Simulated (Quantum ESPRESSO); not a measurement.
# CO2 (invented, CdI2 type): band edges, effective masses and transport

How do electrons and holes move in CO2 (invented, CdI2 type)? Find the band edges, their curvature and the transport coefficients against doping.

Method: DFT PBEsol, scalar-relativistic, plane waves, GBRV ultrasoft pseudopotentials, in Quantum ESPRESSO 7.5.

Most raw output is cut from this account.

### Step 1. The structure

The structure is trigonal, space group P-3m1 (No. 164). The conventional cell has a = 2.263 Å, b = 2.263 Å, c = 4.748 Å, α = 90.00°, β = 90.00°, γ = 120.00°. C has 6 O at 1.60 Å nearest. O has 3 C at 1.60 Å nearest. Farther neighbours and most contacts between anions are not listed.

Coordinates:

```cif
data_structure
_symmetry_space_group_name_H-M 'P-3m1'
_symmetry_Int_Tables_number 164
_cell_length_a 2.2627
_cell_length_b 2.2627
_cell_length_c 4.7475
_cell_angle_alpha 90.000
_cell_angle_beta 90.000
_cell_angle_gamma 120.000
_cell_volume 21.05
loop_
_atom_site_label
_atom_site_type_symbol
_atom_site_symmetry_multiplicity
_atom_site_Wyckoff_symbol
_atom_site_fract_x
_atom_site_fract_y
_atom_site_fract_z
_atom_site_occupancy
C1 C 1 a 0.00000 0.00000 0.00000 1
O1 O 2 d 0.33333 0.66667 0.19458 1
```

### Step 2. A first look on a coarse mesh

A coarse mesh with broad smearing shows cheaply whether there is a gap and how far the cell is from rest. The later settings follow from it.

File probe.in:

```
&CONTROL
  calculation = 'scf'
  prefix      = 'x'
  outdir      = './tmp'
  pseudo_dir  = './pseudo'
  tprnfor     = .true.
  tstress     = .true.
  verbosity   = 'high'
/
&SYSTEM
  ibrav       = 0
  nat         = 3
  ntyp        = 2
  ecutwfc     = 45.0
  ecutrho     = 270.0
  occupations = 'smearing'
  smearing    = 'gaussian'
  degauss     = 0.01
/
&ELECTRONS
  conv_thr         = 1.0d-07
  mixing_beta      = 0.7
  electron_maxstep = 100
/
ATOMIC_SPECIES
 C      12.0110  C.upf
 O      15.9990  O.upf
CELL_PARAMETERS angstrom
     2.262739861    0.000000000    0.000000000
    -1.131369930    1.959590201    0.000000000
     0.000000000    0.000000000    4.747520000
ATOMIC_POSITIONS crystal
 C      0.000000000   0.000000000   0.000000000
 O      0.333333333   0.666666667   0.194577000
 O      0.666666667   0.333333333   0.805423000
K_POINTS automatic
 9 9 4 0 0 0
```

Started as:

```console
> OMP_NUM_THREADS=1 mpirun -n 4 pw.x -nk 4 -in probe.in > probe.out
```

Elapsed: 1.9 s, on 4 MPI ranks of Arm Neoverse V2, shared host; peak memory 0.08 GiB; 6.1 s of CPU time.

A gap read on the k-mesh alone can miss the band edges.

Numbers from this step:

```yaml
free_energy: -1028.1044 eV
energy_per_atom: -342.7015 eV
volume_per_atom: 7.017 Å³
pressure: 14.37 GPa
gap_on_the_ground_state_mesh: 4.611 eV
```

Force by atom:

| atom | x (eV/Å) | y (eV/Å) | z (eV/Å) | size |
| --- | --- | --- | --- | --- |
| C1 | 0.00 | 0.00 | 0.00 | 0.00 |
| O2 | 0.00 | 0.00 | -1.87 | 1.87 |
| O3 | 0.00 | 0.00 | 1.87 | 1.87 |

The cell starts compressed (14.4 GPa), and the mesh shows a gap of 4.61 eV.

### Step 3. Relaxing the structure

Gaps and masses hang on the geometry, which is therefore relaxed at this level first.

File relax.in:

```
&CONTROL
  calculation   = 'vc-relax'
  prefix        = 'x'
  outdir        = './tmp'
  pseudo_dir    = './pseudo'
  tprnfor       = .true.
  tstress       = .true.
  forc_conv_thr = 2.0d-05
  etot_conv_thr = 1.0d-07
  nstep         = 40
/
&SYSTEM
  ibrav       = 0
  nat         = 3
  ntyp        = 2
  ecutwfc     = 45.0
  ecutrho     = 270.0
  occupations = 'fixed'
  nbnd        = 10
/
&ELECTRONS
  conv_thr         = 1.0d-11
  mixing_beta      = 0.7
  electron_maxstep = 100
/
&IONS
/
&CELL
  press_conv_thr = 0.1
/
ATOMIC_SPECIES
 C      12.0110  C.upf
 O      15.9990  O.upf
CELL_PARAMETERS angstrom
     2.262739861    0.000000000    0.000000000
    -1.131369930    1.959590201    0.000000000
     0.000000000    0.000000000    4.747520000
ATOMIC_POSITIONS crystal
 C      0.000000000   0.000000000   0.000000000
 O      0.333333333   0.666666667   0.194577000
 O      0.666666667   0.333333333   0.805423000
K_POINTS automatic
 12 12 4 0 0 0
```

Started as:

```console
> OMP_NUM_THREADS=1 mpirun -n 4 pw.x -nk 4 -in relax.in > relax.out
```

It took 23 s on 4 MPI ranks; peak memory 0.08 GiB.

Step by step:

| step | energy less that of the first step (eV) | largest force (eV/Å) | volume (Å³) |
| --- | --- | --- | --- |
| 1 | 0.0000 | 1.8724 | 21.05 |
| 2 | -0.1805 | 0.8841 | 22.56 |
| 3 | -0.2403 | 0.0562 | 22.30 |
| 4 | -0.2425 | 0.0041 | 22.06 |
| 5 | -0.2433 | 0.0921 | 22.19 |
| 6 | -0.2439 | 0.1009 | 22.28 |
| 7 | -0.2448 | 0.1045 | 22.40 |
| 8 | -0.2460 | 0.0990 | 22.56 |
| 9 | -0.2476 | 0.0837 | 22.78 |
| 10 | -0.2496 | 0.0549 | 23.10 |
| 11 | -0.2516 | 0.0080 | 23.56 |
| 12 | -0.2528 | 0.0566 | 24.25 |
| 13 | -0.2528 | 0.0047 | 24.30 |
| 14 | -0.2528 | 0.0023 | 24.35 |
| 15 | -0.2529 | 0.0004 | 24.37 |
| 16 | -0.2529 | 0.0000 | 24.37 |
| 17 | -0.2576 | 0.0030 | 24.37 |

| conventional cell, symmetrised | before | after | change |
| --- | --- | --- | --- |
| a (Å) | 2.263 | 2.348 | +3.8 % |
| b (Å) | 2.263 | 2.348 | +3.8 % |
| c (Å) | 4.748 | 5.104 | +7.5 % |
| volume (Å³/atom) | 7.02 | 8.12 | +15.8 % |

The atoms that moved most (Å, as changes of fractional coordinates times the final cell):

| atom | dx | dy | dz | length |
| --- | --- | --- | --- | --- |
| O2 | 0.000 | 0.000 | -0.117 | 0.117 |
| O3 | 0.000 | 0.000 | 0.117 | 0.117 |

Final coordinates:

```cif
data_structure
_symmetry_space_group_name_H-M 'P 1'
_symmetry_Int_Tables_number 1
_cell_length_a 2.3481
_cell_length_b 2.3481
_cell_length_c 5.1036
_cell_angle_alpha 90.000
_cell_angle_beta 90.000
_cell_angle_gamma 120.000
_cell_volume 24.37
loop_
_atom_site_label
_atom_site_type_symbol
_atom_site_fract_x
_atom_site_fract_y
_atom_site_fract_z
_atom_site_occupancy
C1 C 0.00000 0.00000 0.00000 1
O2 O 0.33333 0.66667 0.17156 1
O3 O 0.66667 0.33333 0.82844 1
```

This step gave:

```yaml
free_energy: -1028.3623 eV
energy_per_atom: -342.7874 eV
volume_per_atom: 8.123 Å³
pressure: -0.05767 GPa
gap_on_the_ground_state_mesh: 4.789 eV
```

The relaxation ends with a largest force of 0.0030 eV/Å.

### Step 4. Ground state

The self-consistent density of the unstrained cell, on which its band runs build.

File scf.in:

```
&CONTROL
  calculation = 'scf'
  prefix      = 'x'
  outdir      = './tmp'
  pseudo_dir  = './pseudo'
  tprnfor     = .true.
  tstress     = .true.
/
&SYSTEM
  ibrav       = 0
  nat         = 3
  ntyp        = 2
  ecutwfc     = 45.0
  ecutrho     = 270.0
  occupations = 'fixed'
  nbnd        = 10
/
&ELECTRONS
  conv_thr         = 1.0d-12
  mixing_beta      = 0.7
  electron_maxstep = 100
/
ATOMIC_SPECIES
 C      12.0110  C.upf
 O      15.9990  O.upf
CELL_PARAMETERS angstrom
     2.348070461    0.000000000    0.000000000
    -1.174035231    2.033488669    0.000000000
     0.000000000    0.000000000    5.103641151
ATOMIC_POSITIONS crystal
 C      0.000000000   0.000000000   0.000000000
 O      0.333333333   0.666666667   0.171556534
 O      0.666666667   0.333333333   0.828443466
K_POINTS automatic
 12 12 4 0 0 0
```

Started as:

```console
> OMP_NUM_THREADS=1 mpirun -n 4 pw.x -nk 4 -in scf.in > scf.out
```

The job ended after 3.2 s (4 MPI ranks; peak memory 0.09 GiB).

At this level the gap is 4.79 eV on the k-mesh of the self-consistent run, which can miss the band edges.

### Step 5. Band mesh and path

A mesh of 18×18×8 points at fixed density shows where the extrema lie and feeds the interpolation.

nscf.in, as its differences from scf.in of step 4:

```diff
@@ -1,3 +1,4 @@
 &CONTROL
-  calculation = 'scf'
+  verbosity = 'high'
+  calculation = 'nscf'
   prefix      = 'x'
@@ -5,6 +6,5 @@
   pseudo_dir  = './pseudo'
-  tprnfor     = .true.
-  tstress     = .true.
 /
 &SYSTEM
+  nbnd = 17
   ibrav       = 0
@@ -15,5 +15,6 @@
   occupations = 'fixed'
-  nbnd        = 10
 /
 &ELECTRONS
+  diago_full_acc = .true.
+  diago_thr_init = 1.0d-9
   conv_thr         = 1.0d-12
@@ -34,2 +35,2 @@
 K_POINTS automatic
- 12 12 4 0 0 0
+ 18 18 8 0 0 0
```

Started as:

```console
> OMP_NUM_THREADS=1 mpirun -n 4 pw.x -nk 4 -in nscf.in > nscf.out
```

Elapsed: 5.1 s, on 4 MPI ranks; peak memory 0.09 GiB.

This step gave:

```
gap on the band mesh : 4.788 eV
```

### Step 6. Bands along a path

Eigenvalues along a path through the zone show the dispersion between the points of the mesh.

A path through the symmetry points, for the eye.

bands.in, as its differences from nscf.in of step 5:

```diff
@@ -2,3 +2,3 @@
   verbosity = 'high'
-  calculation = 'nscf'
+  calculation = 'bands'
   prefix      = 'x'
@@ -34,3 +34,12 @@
  O      0.666666667   0.333333333   0.828443466
-K_POINTS automatic
- 18 18 8 0 0 0
+K_POINTS crystal
+ 75
+   0.000000000  0.000000000  0.000000000 1
+   0.062500000  0.000000000  0.000000000 1
+   0.125000000  0.000000000  0.000000000 1
+   0.187500000  0.000000000  0.000000000 1
+   0.250000000  0.000000000  0.000000000 1
+   0.312500000  0.000000000  0.000000000 1
+   0.375000000  0.000000000  0.000000000 1
+   0.437500000  0.000000000  0.000000000 1
+      [... 67 more points cut here ...]
```

Started as:

```console
> OMP_NUM_THREADS=1 mpirun -n 4 pw.x -nk 4 -in bands.in > bands.out
```

The job ended after 2.1 s (4 MPI ranks; peak memory 0.09 GiB).

Electronic bands along the path, in eV, zero at the Fermi or highest occupied level of the dense run; v1 is the highest filled band, c1 the lowest empty one:

| point | v4 | v3 | v2 | v1 | c1 | c2 | c3 | c4 |
| --- | --- | --- | --- | --- | --- | --- | --- | --- |
| Γ | -1.69 | -0.91 | -0.47 | -0.47 | 6.38 | 6.41 | 7.26 | 7.26 |
| halfway | -4.19 | -3.57 | -0.56 | -0.05 | 5.83 | 8.33 | 8.87 | 9.98 |
| M | -5.59 | -3.29 | -0.67 | -0.43 | 4.79 | 8.28 | 9.97 | 11.58 |
| halfway | -6.93 | -4.22 | -1.20 | -0.41 | 6.12 | 9.69 | 9.81 | 11.40 |
| K | -7.18 | -6.92 | -0.78 | -0.78 | 6.90 | 10.59 | 10.59 | 10.72 |
| halfway | -5.50 | -2.60 | -1.60 | -0.16 | 6.67 | 8.20 | 9.63 | 10.03 |
| Γ | -1.69 | -0.91 | -0.47 | -0.47 | 6.38 | 6.41 | 7.26 | 7.26 |
| halfway | -1.69 | -1.27 | -0.47 | -0.47 | 6.38 | 6.69 | 7.26 | 7.26 |
| A | -1.69 | -1.63 | -0.47 | -0.47 | 6.38 | 6.96 | 7.26 | 7.26 |
| halfway | -4.19 | -3.43 | -0.98 | -0.06 | 5.85 | 8.49 | 8.87 | 10.19 |
| L | -5.58 | -3.15 | -0.68 | -0.44 | 4.81 | 8.40 | 9.99 | 11.07 |
| halfway | -6.96 | -4.20 | -1.08 | -0.37 | 6.15 | 9.73 | 9.75 | 11.04 |
| H | -7.22 | -6.95 | -0.67 | -0.67 | 7.04 | 10.38 | 10.38 | 10.66 |
| halfway | -5.30 | -2.63 | -1.49 | -0.48 | 6.70 | 8.12 | 9.53 | 10.52 |
| A | -1.69 | -1.63 | -0.47 | -0.47 | 6.38 | 6.96 | 7.26 | 7.26 |
| jump to L | -5.58 | -3.15 | -0.68 | -0.44 | 4.81 | 8.40 | 9.99 | 11.07 |
| halfway | -5.58 | -3.22 | -0.67 | -0.43 | 4.80 | 8.34 | 9.98 | 11.32 |
| M | -5.59 | -3.29 | -0.67 | -0.43 | 4.79 | 8.28 | 9.97 | 11.58 |
| jump to H | -7.22 | -6.95 | -0.67 | -0.67 | 7.04 | 10.38 | 10.38 | 10.66 |
| halfway | -7.20 | -6.94 | -0.72 | -0.72 | 6.97 | 10.49 | 10.49 | 10.69 |
| K | -7.18 | -6.92 | -0.78 | -0.78 | 6.90 | 10.59 | 10.59 | 10.72 |

On this path the gap is indirect, 4.78 eV, with the valence top between Γ and M and the conduction bottom at M. The least direct gap is 5.22 eV.

### Step 7. Locating the extrema

An extremum need not lie on a mesh point. Small steps around each candidate give slope and curvature, and a Newton step moves towards the true extremum.

Edit bands.in of step 6 so:

```diff
@@ -35,11 +35,11 @@
 K_POINTS crystal
- 75
-   0.000000000  0.000000000  0.000000000 1
-   0.062500000  0.000000000  0.000000000 1
-   0.125000000  0.000000000  0.000000000 1
-   0.187500000  0.000000000  0.000000000 1
-   0.250000000  0.000000000  0.000000000 1
-   0.312500000  0.000000000  0.000000000 1
-   0.375000000  0.000000000  0.000000000 1
-   0.437500000  0.000000000  0.000000000 1
-      [... 67 more points cut here ...]
+ 38
+   0.000000000  0.166666667 -0.125000000 1
+   0.028754844  0.152289245 -0.125000000 1
+   0.000000000  0.191569092 -0.125000000 1
+   0.000000000  0.166666667 -0.062500000 1
+   0.020332745  0.174108968 -0.125000000 1
+   0.020332745  0.138891620 -0.125000000 1
+   0.020332745  0.156500294 -0.080805826 1
+   0.020332745  0.156500294 -0.169194174 1
+      [... 30 more points cut here ...]
```

The job ended after 1.5 s (4 MPI ranks; peak memory 0.09 GiB; 5.6 s of CPU time).

### Step 8. Locating the extrema

Edit bands.in of step 7 so:

```diff
@@ -36,10 +36,10 @@
  38
-   0.000000000  0.166666667 -0.125000000 1
-   0.028754844  0.152289245 -0.125000000 1
-   0.000000000  0.191569092 -0.125000000 1
-   0.000000000  0.166666667 -0.062500000 1
-   0.020332745  0.174108968 -0.125000000 1
-   0.020332745  0.138891620 -0.125000000 1
-   0.020332745  0.156500294 -0.080805826 1
-   0.020332745  0.156500294 -0.169194174 1
+   0.000000000  0.186298753 -0.116152827 1
+   0.009584948  0.181506279 -0.116152827 1
+   0.000000000  0.194599561 -0.116152827 1
+   0.000000000  0.186298753 -0.095319494 1
+   0.006777582  0.188779520 -0.116152827 1
+   0.006777582  0.177040404 -0.116152827 1
+   0.006777582  0.182909962 -0.101421436 1
+   0.006777582  0.182909962 -0.130884219 1
       [... 30 more points cut here ...]
```

The job ended after 1.5 s (4 MPI ranks; peak memory 0.09 GiB; 5.5 s of CPU time).

### Step 9. Curvature at the band edges

Central differences along 13 directions give the curvature at each extremum. Two step lengths are used, which the caption names.

Edit bands.in of step 8 so:

```diff
@@ -35,11 +35,11 @@
 K_POINTS crystal
- 38
-   0.000000000  0.186298753 -0.116152827 1
-   0.009584948  0.181506279 -0.116152827 1
-   0.000000000  0.194599561 -0.116152827 1
-   0.000000000  0.186298753 -0.095319494 1
-   0.006777582  0.188779520 -0.116152827 1
-   0.006777582  0.177040404 -0.116152827 1
-   0.006777582  0.182909962 -0.101421436 1
-   0.006777582  0.182909962 -0.130884219 1
-      [... 30 more points cut here ...]
+ 159
+   0.000000000 -0.500000000  0.000000000 1
+   0.014948281 -0.507474141  0.000000000 1
+   0.000000000 -0.487054409  0.000000000 1
+   0.000000000 -0.500000000  0.032490789 1
+   0.010570031 -0.496131100  0.000000000 1
+   0.010570031 -0.514438931  0.000000000 1
+   0.010570031 -0.505285015  0.022974457 1
+   0.010570031 -0.505285015 -0.022974457 1
+      [... 151 more points cut here ...]
```

Elapsed: 3.5 s, on 4 MPI ranks; peak memory 0.09 GiB; 14 s of CPU time.

This step gave:

```yaml
gap: 4.781 eV
least_direct_gap_at_the_extrema: 5.217 eV
```

Principal masses from central differences at 0.008 and 0.03 1/Å; none where several bands meet, where no mass tensor could be fitted or where the gap at the point is too small for a parabola; 0.04 and 0.08 1/Å away from Γ, extrapolated to zero step, since the plane-wave count jumps with k. Band extrema:

| band | point | k1 | k2 | k3 | valleys in the zone | degeneracy | E - E_VBM (eV) | direct gap there (eV) | m1 (m_e) | m2 (m_e) | m3 (m_e) | DOS mass of one valley (m_e) | conductivity mass (m_e) | non-parabolicity (1/eV) |
| --- | --- | --- | --- | --- | --- | --- | --- | --- | --- | --- | --- | --- | --- | --- |
| conduction | M | 0 | 0.5 | 0 | 3 | 1 | 4.781 | 5.217 | 0.408 | 1.87 | 56.1 | 3.5 | 0.999 | - |
| valence | (0,0.19,-0.11) | 0 | 0.1869 | -0.1117 | 6 | 1 | 0 | 6.253 | - | - | - | - | - | - |
| valence | Γ-K 0.65 | 0.2168 | 0.2168 | 0 | 6 | 1 | -0.0086 | 6.735 | 1.54 | 2.11 | 4.59 | 2.47 | 2.24 | - |

Cartesian directions of the cell. Directional masses, by row:

| band | point | branch from the edge | offset from the edge (eV) | m along 100 (m_e) | m along 010 (m_e) | m along 001 (m_e) | m along 110 (m_e) | m along 101 (m_e) | m along 011 (m_e) | m along 111 (m_e) |
| --- | --- | --- | --- | --- | --- | --- | --- | --- | --- | --- |
| conduction | M | 1 | 0 | 0.408 | 1.88 | 46.1 | 0.671 | 0.809 | 4.38 | 1.03 |
| valence | (0,0.19,-0.11) | 1 | 0 | 0.301 | 2.15 | - | 0.528 | 0.602 | 4.27 | 0.791 |
| valence | Γ-K 0.65 | 1 | 0 | 1.94 | 1.66 | 4.58 | 1.57 | 2.84 | 2.38 | 2.03 |

The refined gap is 4.781 eV, 8 meV under the value on the ground-state mesh, which misses an extremum.

(Part 1 of 2 ends here.)

[Launcher and loader lines and one remark on files are left out of these logs.]

[Logs are printed without paths, hosts, clocks, repeated set-up lines and the standing remarks that a program may print on its own settings, such as how far it seeks lower states.]

[Hosts, paths, dates, database ids (printed as entryN), source tags and the programs' standing remarks are cut or masked in the printed files.]
